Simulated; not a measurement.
The 2H-WTe2 bilayer (2H stacking) between two gates. The cell holds 6 atoms: 4 Te and 2 W. Its edges and angles: a = 3.505 Å, b = 3.505 Å, c = 51.816 Å, α = 90.0°, β = 90.0°, γ = 120.0°. Regions: layer 1: 2H-WTe2, 3 atoms (2 Te and 1 W); layer 2: 2H-WTe2, 3 atoms (2 Te and 1 W). Vacuum lies along c. The calculation used plane-wave DFT, PBE-D3(BJ), built-in PAW (and 1 further level or step), with cutoff 420 eV, 24×24×1 k-mesh, Fermi-Dirac occupations, smearing width 0.02585 eV, 2 layers, stack 2H-WTe2 bilayer (2H stacking), gates two, opposite, displacement field 0, PAW set soft 2, distance from the layer to a gate 5 Å in one of its runs. The gap with uncharged gates is 0.972 eV and the electrostatic distance between the gates is 8.02 Å. The geometric distance between the gates is 20.5 Å. The gap at 3.62 V/nm is 0.903 eV. It took 9 runs, 19 min in all on 4 threads of Arm Neoverse V1, shared host (the runs of this entry). The gap goes from 0.97 to 0.90 eV at 3.6 V/nm. The layers screen the field: the voltage is that of a vacuum gap 12.5 Å narrower than the real distance. The program's warnings: xc potential rough in thin density. Spin-orbit coupling is left out, which matters for the bands of elements this heavy.

```xyz
6
Lattice="3.5048 0.0000 0.0000 -1.7524 3.0352 0.0000 0.0000 0.0000 51.8161" Properties=species:S:1:pos:R:3
Te    0.0000    2.0235   20.6500
W     0.0000    0.0000   22.4742
Te    0.0000    2.0235   24.2999
Te    0.0000    0.0000   27.5162
W     0.0000    2.0235   29.3419
Te    0.0000    0.0000   31.1661
```

[Logs are printed without paths, hosts, clocks, repeated set-up lines and the standing remarks that a program may print on its own settings, such as how far it seeks lower states.]

[Hosts, paths, dates, database ids (printed as entryN), source tags and the programs' standing remarks are cut or masked in the printed files.]

[Maps of the electrostatic potential energy from the program leave out the sawtooth potential of an applied field or a dipole correction, so their vacuum need not be flat; planar profiles and work functions include it.]
